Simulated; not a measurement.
# Calculated records

HoB2Rh2: relaxing a made-up structure. The structure is tetragonal, space group I4/mmm (No. 139). The conventional cell has a = 3.791 Å, b = 3.791 Å, c = 9.272 Å, α = 90.00°, β = 90.00°, γ = 90.00°. Ho has 10 B at 2.99 to 3.32 Å and 8 Rh at 2.99 Å nearest. Nearest to Rh lie 4 B at 2.14 Å and 4 Rh at 2.68 Å and 4 Ho at 2.99 Å. Nearest to B lie 4 Rh at 2.14 Å and 5 B at 2.64 to 3.34 Å and 5 Ho at 2.99 to 3.32 Å. Farther neighbours are not listed. The calculation used DFT, PBEsol, plane-wave PAW, default files, scalar-relativistic, ferromagnetic start, cell and ions relaxed at zero pressure (and 1 further level or step), with cutoff 420 eV, 10×10×10 k-mesh, Fermi-Dirac occupations, smearing width 0.05 eV, collinear spin, starting moments 4 0.6 0.6 0 0 μB in one of its runs. The space group, relaxed is I4/mmm and the conventional cell is a = 3.791, b = 3.791, c = 9.272 Å; α = 90.0°, β = 90.0°, γ = 90.0°. The volume per atom is 13.32 Å³ (guess 13.10) and the total moment is 3.70 μB in the cell of 5 atoms. It took 2 runs, 3.2 min in all on 4 threads of AMD EPYC 9R45 (Zen 5), shared host (the runs of this entry). HoB2Rh2 relaxes to I4/mmm with a = 3.791, b = 3.791 and c = 9.272 Å. The guessed volume was 2 % too small. In doubt: a part-filled 4f shell, where there is one, can sit in one of many states, so energies may not be the lowest and differences between runs may mislead; derivatives with an open 4f shell can jump between states, which bears on forces and vibrations. The run is spin-polarised, with a total moment of 3.70 μB a cell (absolute 3.71). The f shell may be open and has no Hubbard U, so its place in energy and the volume are uncertain. Bands cross the Fermi level, so it is a metal or semimetal at this level. Spin-orbit coupling is left out, which can matter for elements this heavy.

```xyz
5
Lattice="-1.8954 1.8954 4.6362 1.8954 -1.8954 4.6362 1.8954 1.8954 -4.6362" Properties=species:S:1:pos:R:3 pbc="T T T"
Ho    0.0000    0.0000    0.0000
Rh    1.8954    0.0000    2.3181
Rh    0.0000    1.8954    2.3181
B     0.0000    0.0000    3.3155
B     0.0000    0.0000    5.9568
```

[Logs are printed without paths, hosts, clocks, repeated set-up lines and the standing remarks that a program may print on its own settings, such as how far it seeks lower states.]

[Hosts, paths, dates, database ids (printed as entryN), source tags and the programs' standing remarks are cut or masked in the printed files.]
